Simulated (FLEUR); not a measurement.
# Magnetic state of CrWN2 from several starts

Wanted: the moments of CrWN2 and the energy of each order that was tried.

Main program and level: FLEUR MaX-R8.1; PBEsol with U = 3.5 eV on Cr d; all-electron FLAPW, Dirac cores, scalar-relativistic bands.

Most raw output is cut from this account.

## 1. Starting point

It takes space group R3m (No. 160, trigonal). The conventional cell has a = 2.857 Å, b = 2.857 Å, c = 15.989 Å, α = 90.00°, β = 90.00°, γ = 120.00°. Nearest to Cr lie 6 N at 2.11 Å. Nearest to W lie 6 N at 2.13 to 2.14 Å. N has 3 Cr at 2.11 Å and 3 W at 2.14 Å nearest. Nearest to N lie 3 Cr at 2.11 Å and 3 W at 2.13 Å. Farther neighbours and most contacts between anions are not listed.

Structure file:

```cif
data_structure
_symmetry_space_group_name_H-M 'R3m:H'
_symmetry_Int_Tables_number 160
_cell_length_a 2.8569
_cell_length_b 2.8569
_cell_length_c 15.9886
_cell_angle_alpha 90.000
_cell_angle_beta 90.000
_cell_angle_gamma 120.000
_cell_volume 113.02
loop_
_atom_site_label
_atom_site_type_symbol
_atom_site_symmetry_multiplicity
_atom_site_Wyckoff_symbol
_atom_site_fract_x
_atom_site_fract_y
_atom_site_fract_z
_atom_site_occupancy
Cr1 Cr 3 a 0.00000 0.00000 0.16791 1
W1 W 3 a 0.00000 0.00000 0.00161 1
N1 N 3 a 0.33333 0.66667 0.24972 1
N2 N 3 a 0.66667 0.33333 0.08597 1
```

The cell comes from a database of computed structures and need not be the stable phase.

## 2. Run 1 (ferro +)

The parallel start comes first: it shows whether parallel moments hold. The U counters the self-interaction that shrinks the moments of a localised shell.

inpgen writes inp.xml from crystal.txt; cutoffs, mixing, functional, smearing and local orbitals are then set in the file. The k list default-1 (kpts.xml, not shown) is a Γ-centred 8×8×8 mesh; where the ranks do not divide the number of points, some are split in two of half the weight.

Contents of inp.xml:

```
<?xml version="1.0" encoding="UTF-8" standalone="no"?>
<fleurInput fleurInputVersion="0.39">
   <comment>
      CrWN2
   </comment>
   <calculationSetup>
      <cutoffs Kmax="4.29" Gmax="12.9" GmaxXC="12.9" numbands="0"/>
      <scfLoop itmax="130" minDistance="0.0001" maxIterBroyd="15" imix="Anderson" alpha="0.05" precondParam="0.0" spinf="2.0" sdNocoIR="T"/>
      <coreElectrons ctail="T" frcor="F" kcrel="0" coretail_lmax="0"/>
      <xcFunctional name="PBEs" relativisticCorrections="F"/>
      <magnetism jspins="2"/>
      <soc l_soc="F" theta="0.0" phi="0.0" spav="F"/>
      <expertModes spex="0" secvar="F"/>
      <geometryOptimization l_f="F" forcealpha="1.0" forcemix="BFGS" epsdisp="0.00001" epsforce="0.00001"/>
      <ldaU l_linMix="F" mixParam="0.05" spinf="1.0"/>
   </calculationSetup>
   <cell>
      <bzIntegration valenceElectrons="38.0" mode="hist" fermiSmearingEnergy="0.00293995">
         <kPointListSelection listName="default-1"/>
         <xi:include xmlns:xi="http://www.w3.org/2001/XInclude" href="kpts.xml"> </xi:include>
      </bzIntegration>
      <xi:include xmlns:xi="http://www.w3.org/2001/XInclude" href="sym.xml"> </xi:include>
      <bulkLattice scale="1.0">
         <bravaisMatrix>
            <row-1>    2.6993922388361526     1.5584948357496962    10.0713841180591679</row-1>
            <row-2>   -2.6993922388361526     1.5584948357496962    10.0713841180591679</row-2>
            <row-3>    0.0000000000000000    -3.1169896714993923    10.0713841180591679</row-3>
         </bravaisMatrix>
      </bulkLattice>
   </cell>
   <atomSpecies>
      <species name="Chromium (3.000" element="Cr" atomicNumber="24">
         <mtSphere radius="2.48" gridPoints="819" logIncrement="0.015"/>
         <atomicCutoffs lmax="10" lnonsphr="8"/>
         <electronConfig flipSpins="F">
            <coreConfig>(1s1/2) (2s1/2) (2p1/2) (2p3/2)</coreConfig>
            <valenceConfig>(3s1/2) (3p1/2) (3p3/2) (4s1/2) (3d3/2) (3d5/2)</valenceConfig>
            <stateOccupation state="(4s1/2)" spinUp="0.5" spinDown="0.5"/>
            <stateOccupation state="(3d3/2)" spinUp="1.0" spinDown="1.0"/>
            <stateOccupation state="(3d5/2)" spinUp="3.0" spinDown="0.0"/>
         </electronConfig>
         <energyParameters s="4" p="4" d="3" f="4"/>
         <ldaU l="2" U="3.5" J="0.0" l_amf="F"/>
         <lo type="SCLO" l="0" n="3" eDeriv="0"/>
         <lo type="SCLO" l="1" n="3" eDeriv="0"/>
      </species>
      <species name="Tungsten (W)" element="W" atomicNumber="74">
         <mtSphere radius="2.53" gridPoints="837" logIncrement="0.016"/>
         <atomicCutoffs lmax="10" lnonsphr="8"/>
         <electronConfig flipSpins="F">
            <coreConfig>(1s1/2) (2s1/2) (2p1/2) (2p3/2) (3s1/2) (3p1/2) (3p3/2) (4s1/2) (3d3/2) (3d5/2) (4p1/2) (4p3/2) (4d3/2) (4d5/2) (4f5/2) (4f7/2)</coreConfig>
            <valenceConfig>(5s1/2) (5p1/2) (5p3/2) (6s1/2) (5d3/2) (5d5/2)</valenceConfig>
            <stateOccupation state="(5d3/2)" spinUp="0.800000" spinDown="0.800000"/>
            <stateOccupation state="(5d5/2)" spinUp="1.200000" spinDown="1.200000"/>
         </electronConfig>
         <energyParameters s="6" p="6" d="5" f="5"/>
         <lo type="SCLO" l="0" n="5" eDeriv="0"/>
         <lo type="SCLO" l="1" n="5" eDeriv="0"/>
      </species>
      <species name="Nitrogen (N)" element="N" atomicNumber="7">
         <mtSphere radius="1.4" gridPoints="463" logIncrement="0.022"/>
         <atomicCutoffs lmax="6" lnonsphr="4"/>
         <electronConfig flipSpins="F">
            <coreConfig>(1s1/2)</coreConfig>
            <valenceConfig>(2s1/2) (2p1/2) (2p3/2)</valenceConfig>
            <stateOccupation state="(2p1/2)" spinUp="0.500000" spinDown="0.500000"/>
            <stateOccupation state="(2p3/2)" spinUp="1.000000" spinDown="1.000000"/>
         </electronConfig>
         <energyParameters s="2" p="2" d="3" f="4"/>
      </species>
   </atomSpecies>
   <atomGroups>
      <atomGroup species="Chromium (3.000">
         <relPos label="                   1">-.1679060000 -.1679060000 -.1679060000</relPos>
         <force calculate="T" relaxXYZ="TTT"/>
      </atomGroup>
      <atomGroup species="Tungsten (W)">
         <relPos label="                   2">-.0016120000 -.0016120000 -.0016120000</relPos>
         <force calculate="T" relaxXYZ="TTT"/>
      </atomGroup>
      <atomGroup species="Nitrogen (N)">
         <relPos label="                   3">.4169510000 .4169510000 .4169510000</relPos>
         <force calculate="T" relaxXYZ="TTT"/>
      </atomGroup>
      <atomGroup species="Nitrogen (N)">
         <relPos label="                   4">.2473680000 .2473680000 .2473680000</relPos>
         <force calculate="T" relaxXYZ="TTT"/>
      </atomGroup>
   </atomGroups>
   <output dos="F" band="F" slice="F">
      <bandDOS minEnergy="-.5*Htr" maxEnergy="0.5*Htr" sigma="0.015" storeEVData="T"/>
      <plotting iplot="0" polar="F">
         <plot TwoD="T" vec1="  1.0  0.0  0.0" vec2="  0.0  1.0  0.0" vec3="  0.0  0.0  1.0" zero="  0.0  0.0  0.0" file="plot"/>
      </plotting>
      <moessbauerParams electricFieldGradient="F" isomerShift="F" coreHyperfine="F" valenceHyperfine="F"/>
   </output>
</fleurInput>
```

Contents of crystal.txt:

```
CrWN2
&input film=F cartesian=F /
1.42845685610  0.82471995040  5.32954695760
-1.42845685610  0.82471995040  5.32954695760
0.00000000000  -1.64943990080  5.32954695760
1.8897261246
1.0 1.0 1.0

4
24 0.83209400000  0.83209400000  0.83209400000 : 3.000
74 0.99838800000  0.99838800000  0.99838800000
7 0.41695100000  0.41695100000  0.41695100000
7 0.24736800000  0.24736800000  0.24736800000

&kpt div1=8 div2=8 div3=8 gamma=T /
```

On the command line:

```sh
> OMP_NUM_THREADS=1 inpgen -f crystal.txt > inpgen.log  # inp.xml is then edited as shown
> OMP_NUM_THREADS=1 mpirun -n 4 fleur_MPI > fleur.log
```

The job ended after 2.5 min (4 MPI ranks of Arm Neoverse V1, shared host; peak memory 0.42 GiB; 10 min of CPU time).

Spin moment in the muffin-tin sphere by atom:

```
atom  spin moment in the muffin-tin sphere (μB)
 Cr1                                       3.31
  W2                                       0.18
  N3                                      -0.01
  N4                                      -0.04
```

Numbers from this step:

* free energy: -471310.1626 eV
* program's band gap on this mesh (in a metal only a level spacing): 0.01899 eV
* magnetization: 3.580 μB
* final state: ferromagnetic

After 36 cycles the largest moment stands at 3.31 μB.

## 3. Start 2: antiferro q=(0,0,1/2) +-

An opposed order shows whether neighbours prefer unlike signs.

This order needs a doubled cell of 8 atoms. The mesh is halved along the doubled vector, so that both cells sample the same points. The k list default-1 (kpts.xml, not shown) is a Γ-centred 8×8×4 mesh.

Edit inp.xml of step 2 so:

```diff
@@ -17,3 +17,3 @@
    <cell>
-      <bzIntegration valenceElectrons="38.0" mode="hist" fermiSmearingEnergy="0.00293995">
+      <bzIntegration valenceElectrons="76.0" mode="hist" fermiSmearingEnergy="0.00293995">
          <kPointListSelection listName="default-1"/>
@@ -26,3 +26,3 @@
             <row-2>   -2.6993922388361526     1.5584948357496962    10.0713841180591679</row-2>
-            <row-3>    0.0000000000000000    -3.1169896714993923    10.0713841180591679</row-3>
+            <row-3>    0.0000000000000000    -6.2339793429987846    20.1427682361183358</row-3>
          </bravaisMatrix>
@@ -40,2 +40,17 @@
             <stateOccupation state="(3d5/2)" spinUp="3.0" spinDown="0.0"/>
+         </electronConfig>
+         <energyParameters s="4" p="4" d="3" f="4"/>
+         <ldaU l="2" U="3.5" J="0.0" l_amf="F"/>
+         <lo type="SCLO" l="0" n="3" eDeriv="0"/>
+         <lo type="SCLO" l="1" n="3" eDeriv="0"/>
+      </species>
+      <species name="Chromium (-3.000" element="Cr" atomicNumber="24">
+         <mtSphere radius="2.48" gridPoints="819" logIncrement="0.015"/>
+         <atomicCutoffs lmax="10" lnonsphr="8"/>
+         <electronConfig flipSpins="F">
+            <coreConfig>(1s1/2) (2s1/2) (2p1/2) (2p3/2)</coreConfig>
+            <valenceConfig>(3s1/2) (3p1/2) (3p3/2) (4s1/2) (3d3/2) (3d5/2)</valenceConfig>
+            <stateOccupation state="(4s1/2)" spinUp="0.5" spinDown="0.5"/>
+            <stateOccupation state="(3d3/2)" spinUp="1.0" spinDown="1.0"/>
+            <stateOccupation state="(3d5/2)" spinUp="0.0" spinDown="3.0"/>
          </electronConfig>
@@ -73,3 +88,7 @@
       <atomGroup species="Chromium (3.000">
-         <relPos label="                   1">-.1679060000 -.1679060000 -.1679060000</relPos>
+         <relPos label="                   1">-.1679060000 -.1679060000 .4160470000</relPos>
+         <force calculate="T" relaxXYZ="TTT"/>
+      </atomGroup>
+      <atomGroup species="Chromium (-3.000">
+         <relPos label="                   2">-.1679060000 -.1679060000 -.0839530000</relPos>
          <force calculate="T" relaxXYZ="TTT"/>
@@ -77,3 +96,7 @@
       <atomGroup species="Tungsten (W)">
-         <relPos label="                   2">-.0016120000 -.0016120000 -.0016120000</relPos>
+         <relPos label="                   3">-.0016120000 -.0016120000 .4991940000</relPos>
+         <force calculate="T" relaxXYZ="TTT"/>
+      </atomGroup>
+      <atomGroup species="Tungsten (W)">
+         <relPos label="                   4">-.0016120000 -.0016120000 -.0008060000</relPos>
          <force calculate="T" relaxXYZ="TTT"/>
@@ -81,3 +104,3 @@
       <atomGroup species="Nitrogen (N)">
-         <relPos label="                   3">.4169510000 .4169510000 .4169510000</relPos>
+         <relPos label="                   5">.4169510000 .4169510000 .2084755000</relPos>
          <force calculate="T" relaxXYZ="TTT"/>
@@ -85,3 +108,11 @@
       <atomGroup species="Nitrogen (N)">
-         <relPos label="                   4">.2473680000 .2473680000 .2473680000</relPos>
+         <relPos label="                   6">.4169510000 .4169510000 -.2915245000</relPos>
+         <force calculate="T" relaxXYZ="TTT"/>
+      </atomGroup>
+      <atomGroup species="Nitrogen (N)">
+         <relPos label="                   7">.2473680000 .2473680000 .1236840000</relPos>
+         <force calculate="T" relaxXYZ="TTT"/>
+      </atomGroup>
+      <atomGroup species="Nitrogen (N)">
+         <relPos label="                   8">.2473680000 .2473680000 -.3763160000</relPos>
          <force calculate="T" relaxXYZ="TTT"/>
```

Contents of crystal.txt:

```
CrWN2
&input film=F cartesian=F /
1.42845685610  0.82471995040  5.32954695760
-1.42845685610  0.82471995040  5.32954695760
0.00000000000  -3.29887980160  10.65909391520
1.8897261246
1.0 1.0 1.0

8
24 0.83209400000  0.83209400000  0.41604700000 : 3.000
24 0.83209400000  0.83209400000  0.91604700000 : -3.000
74 0.99838800000  0.99838800000  0.49919400000
74 0.99838800000  0.99838800000  0.99919400000
7 0.41695100000  0.41695100000  0.20847550000
7 0.41695100000  0.41695100000  0.70847550000
7 0.24736800000  0.24736800000  0.12368400000
7 0.24736800000  0.24736800000  0.62368400000

&kpt div1=8 div2=8 div3=4 gamma=T /
```

It took 6.8 min on 4 MPI ranks; peak memory 1 GiB.

The run was cut off at its time limit.

After 14 cycles the density distance stands at 1.2 me/bohr³, still falling.

## 4. Run 3 (antiferro q=(1/2,1/2,1/2) +-)

This order needs a doubled cell of 8 atoms. The mesh is halved along the doubled vector, so that both cells sample the same points. The k list default-1 (kpts.xml, not shown) is a Γ-centred 4×8×8 mesh.

Edit inp.xml of step 3 so:

```diff
@@ -24,5 +24,5 @@
          <bravaisMatrix>
-            <row-1>    2.6993922388361526     1.5584948357496962    10.0713841180591679</row-1>
-            <row-2>   -2.6993922388361526     1.5584948357496962    10.0713841180591679</row-2>
-            <row-3>    0.0000000000000000    -6.2339793429987846    20.1427682361183358</row-3>
+            <row-1>    5.3987844776912022     3.1169896714993923    20.1427682361183358</row-1>
+            <row-2>    0.0000000000000000     3.1169896714993923    20.1427682361183358</row-2>
+            <row-3>    2.6993922388361526    -1.5584948357496962    20.1427682361183358</row-3>
          </bravaisMatrix>
@@ -88,3 +88,3 @@
       <atomGroup species="Chromium (3.000">
-         <relPos label="                   1">-.1679060000 -.1679060000 .4160470000</relPos>
+         <relPos label="                   1">-.4160470000 -.1679060000 -.1679060000</relPos>
          <force calculate="T" relaxXYZ="TTT"/>
@@ -92,3 +92,3 @@
       <atomGroup species="Chromium (-3.000">
-         <relPos label="                   2">-.1679060000 -.1679060000 -.0839530000</relPos>
+         <relPos label="                   2">.0839530000 -.1679060000 -.1679060000</relPos>
          <force calculate="T" relaxXYZ="TTT"/>
@@ -96,3 +96,3 @@
       <atomGroup species="Tungsten (W)">
-         <relPos label="                   3">-.0016120000 -.0016120000 .4991940000</relPos>
+         <relPos label="                   3">-.4991940000 -.0016120000 -.0016120000</relPos>
          <force calculate="T" relaxXYZ="TTT"/>
@@ -100,3 +100,3 @@
       <atomGroup species="Tungsten (W)">
-         <relPos label="                   4">-.0016120000 -.0016120000 -.0008060000</relPos>
+         <relPos label="                   4">.0008060000 -.0016120000 -.0016120000</relPos>
          <force calculate="T" relaxXYZ="TTT"/>
@@ -104,3 +104,3 @@
       <atomGroup species="Nitrogen (N)">
-         <relPos label="                   5">.4169510000 .4169510000 .2084755000</relPos>
+         <relPos label="                   5">-.2084755000 .4169510000 .4169510000</relPos>
          <force calculate="T" relaxXYZ="TTT"/>
@@ -108,3 +108,3 @@
       <atomGroup species="Nitrogen (N)">
-         <relPos label="                   6">.4169510000 .4169510000 -.2915245000</relPos>
+         <relPos label="                   6">.2915245000 .4169510000 .4169510000</relPos>
          <force calculate="T" relaxXYZ="TTT"/>
@@ -112,3 +112,3 @@
       <atomGroup species="Nitrogen (N)">
-         <relPos label="                   7">.2473680000 .2473680000 .1236840000</relPos>
+         <relPos label="                   7">-.1236840000 .2473680000 .2473680000</relPos>
          <force calculate="T" relaxXYZ="TTT"/>
@@ -116,3 +116,3 @@
       <atomGroup species="Nitrogen (N)">
-         <relPos label="                   8">.2473680000 .2473680000 -.3763160000</relPos>
+         <relPos label="                   8">.3763160000 .2473680000 .2473680000</relPos>
          <force calculate="T" relaxXYZ="TTT"/>
```

Contents of crystal.txt:

```
CrWN2
&input film=F cartesian=F /
2.85691371221  1.64943990080  10.65909391520
0.00000000000  1.64943990080  10.65909391520
1.42845685610  -0.82471995040  10.65909391520
1.8897261246
1.0 1.0 1.0

8
24 0.58395300000  0.83209400000  0.83209400000 : 3.000
24 0.08395300000  0.83209400000  0.83209400000 : -3.000
74 0.50080600000  0.99838800000  0.99838800000
74 0.00080600000  0.99838800000  0.99838800000
7 0.79152450000  0.41695100000  0.41695100000
7 0.29152450000  0.41695100000  0.41695100000
7 0.87631600000  0.24736800000  0.24736800000
7 0.37631600000  0.24736800000  0.24736800000

&kpt div1=4 div2=8 div3=8 gamma=T /
```

The job ended after 7.5 min (4 MPI ranks; peak memory 1.1 GiB).

The run was cut off at its time limit.

After 11 cycles the density distance stands at 1.7 me/bohr³, above the threshold of 0.0001.

## 5. Run 4 (antiferro q=(0,1/2,1/2) +-)

Reversing part of the moments tests the sign of the couplings between them.

This order needs a doubled cell of 8 atoms. The mesh is halved along the doubled vector, so that both cells sample the same points. The k list default-1 (kpts.xml, not shown) is a Γ-centred 8×4×8 mesh.

Edit inp.xml of step 4 so:

```diff
@@ -24,5 +24,5 @@
          <bravaisMatrix>
-            <row-1>    5.3987844776912022     3.1169896714993923    20.1427682361183358</row-1>
-            <row-2>    0.0000000000000000     3.1169896714993923    20.1427682361183358</row-2>
-            <row-3>    2.6993922388361526    -1.5584948357496962    20.1427682361183358</row-3>
+            <row-1>    2.6993922388361526     1.5584948357496962    10.0713841180591679</row-1>
+            <row-2>   -5.3987844776912022     3.1169896714993923    20.1427682361183358</row-2>
+            <row-3>   -2.6993922388361526    -1.5584948357496962    20.1427682361183358</row-3>
          </bravaisMatrix>
@@ -88,3 +88,3 @@
       <atomGroup species="Chromium (3.000">
-         <relPos label="                   1">-.4160470000 -.1679060000 -.1679060000</relPos>
+         <relPos label="                   1">-.1679060000 .0000000000 -.1679060000</relPos>
          <force calculate="T" relaxXYZ="TTT"/>
@@ -92,3 +92,3 @@
       <atomGroup species="Chromium (-3.000">
-         <relPos label="                   2">.0839530000 -.1679060000 -.1679060000</relPos>
+         <relPos label="                   2">-.1679060000 1.000/2.000 -.1679060000</relPos>
          <force calculate="T" relaxXYZ="TTT"/>
@@ -96,3 +96,3 @@
       <atomGroup species="Tungsten (W)">
-         <relPos label="                   3">-.4991940000 -.0016120000 -.0016120000</relPos>
+         <relPos label="                   3">-.0016120000 .0000000000 -.0016120000</relPos>
          <force calculate="T" relaxXYZ="TTT"/>
@@ -100,3 +100,3 @@
       <atomGroup species="Tungsten (W)">
-         <relPos label="                   4">.0008060000 -.0016120000 -.0016120000</relPos>
+         <relPos label="                   4">-.0016120000 1.000/2.000 -.0016120000</relPos>
          <force calculate="T" relaxXYZ="TTT"/>
@@ -104,3 +104,3 @@
       <atomGroup species="Nitrogen (N)">
-         <relPos label="                   5">-.2084755000 .4169510000 .4169510000</relPos>
+         <relPos label="                   5">.4169510000 .0000000000 .4169510000</relPos>
          <force calculate="T" relaxXYZ="TTT"/>
@@ -108,3 +108,3 @@
       <atomGroup species="Nitrogen (N)">
-         <relPos label="                   6">.2915245000 .4169510000 .4169510000</relPos>
+         <relPos label="                   6">.4169510000 1.000/2.000 .4169510000</relPos>
          <force calculate="T" relaxXYZ="TTT"/>
@@ -112,3 +112,3 @@
       <atomGroup species="Nitrogen (N)">
-         <relPos label="                   7">-.1236840000 .2473680000 .2473680000</relPos>
+         <relPos label="                   7">.2473680000 .0000000000 .2473680000</relPos>
          <force calculate="T" relaxXYZ="TTT"/>
@@ -116,3 +116,3 @@
       <atomGroup species="Nitrogen (N)">
-         <relPos label="                   8">.3763160000 .2473680000 .2473680000</relPos>
+         <relPos label="                   8">.2473680000 1.000/2.000 .2473680000</relPos>
          <force calculate="T" relaxXYZ="TTT"/>
```

Contents of crystal.txt:

```
CrWN2
&input film=F cartesian=F /
1.42845685610  0.82471995040  5.32954695760
-2.85691371221  1.64943990080  10.65909391520
-1.42845685610  -0.82471995040  10.65909391520
1.8897261246
1.0 1.0 1.0

8
24 0.83209400000  0.00000000000  0.83209400000 : 3.000
24 0.83209400000  0.50000000000  0.83209400000 : -3.000
74 0.99838800000  0.00000000000  0.99838800000
74 0.99838800000  0.50000000000  0.99838800000
7 0.41695100000  0.00000000000  0.41695100000
7 0.41695100000  0.50000000000  0.41695100000
7 0.24736800000  0.00000000000  0.24736800000
7 0.24736800000  0.50000000000  0.24736800000

&kpt div1=8 div2=4 div3=8 gamma=T /
```

Wall time 8.5 min (4 MPI ranks); peak memory 1.6 GiB.

The run was cut off at its time limit.

After 9 cycles the density distance stands at 4.4 me/bohr³, still falling.

[end of part 1 of 2]

[Logs and program files are shortened in this print: banners, set-up blocks, solver, clock and traceback lines can be left out without a mark of their own.]

[Logs are printed without paths, hosts, clocks, repeated set-up lines and the standing remarks that a program may print on its own settings, such as how far it seeks lower states.]

[Hosts, paths, dates, database ids (printed as entryN), source tags and the programs' standing remarks are cut or masked in the printed files.]

[Where a cell is said to come from a database of computed structures, the database is the Materials Project.]
